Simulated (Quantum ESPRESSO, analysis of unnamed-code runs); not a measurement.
Entries from a set of simulations; values are calculated unless marked as measured.

**V_Si-V_C (Si site 2) axial in SiC (P6_3mc): configuration coordinates (+1/0) (Quantum ESPRESSO)**

The cell holds 94 atoms: 47 Si and 47 C. Its edges and angles: a = 10.714 Å, b = 10.714 Å, c = 10.126 Å, α = 90.0°, β = 90.0°, γ = 120.0°. It derives from SiC. Nearest the centre at fractional (0.667, 0.500, 0.844): Si59 at 2.40 Å, Si83 at 2.41 Å, Si81 at 2.41 Å, C89 at 2.51 Å, C65 at 2.51 Å, C87 at 2.51 Å, C72 at 3.20 Å, C46 at 3.20 Å.

| Property | Result |
| --- | --- |
| method | Quantum ESPRESSO plane-wave DFT, PBE, GBRV 1.5 PBE potentials; relaxation of all atoms of a defect supercell at fixed charge in a uniform background (and 2 further levels or steps) |
| program | Quantum ESPRESSO 7.5 and analysis of the unnamed code runs 0.2.0 |
| settings of one run | cutoff 612.256 eV, 197 bands, potential files Si: si_pbe_v1.uspp.F.UPF, C: c_pbe_v1.2.uspp.F.UPF, valence Si: 4.0, C: 4.0 e, potential kinds Si: us, C: us |
| cost | 10 runs, 68 min in all on 4 MPI ranks of Arm Neoverse V2, shared host (the runs of this entry) |
| notes | These are differences at fixed charge from uncorrected cell energies; ions beyond the cell can’t answer, so in an ionic host they are too small. A state holds opposite spins on neighbouring atoms (absolute moment well over the net one), so it is no pure spin state, and other spins weren’t tried. No level is placed here, since that needs the host’s edges and a correction. Limits: one start from small random displacements, which can miss a deeper distorted minimum; one cell of 94 atoms at the zone centre, images 10.1 Å apart; that one point can miss the host’s band edges, so a level near an edge may be bound by the sampling alone; PBE makes the gap too small and tends to spread out bound carriers. |
| ΔQ | 0.57 amu½ Å |
| relaxation energy of charge plus 1 | 0.11 eV |
| relaxation energy of charge 0 | 0.12 eV |
| Huang–Rhys factor of charge 0 | 2.1 |

The change of charge moves the atoms by ΔQ = 0.57 amu½ Å, and the cell's lattice takes up 0.11 eV (charge +1) and 0.12 eV (charge 0). From the minimum of charge 0 to that of charge +1 the largest moves are 0.04 to 0.05 Å, by 3 C atoms, 2.5 Å from the defect's centre.

[Hosts, paths, dates, database ids (printed as entryN), source tags and the programs' standing remarks are cut or masked in the printed files.]
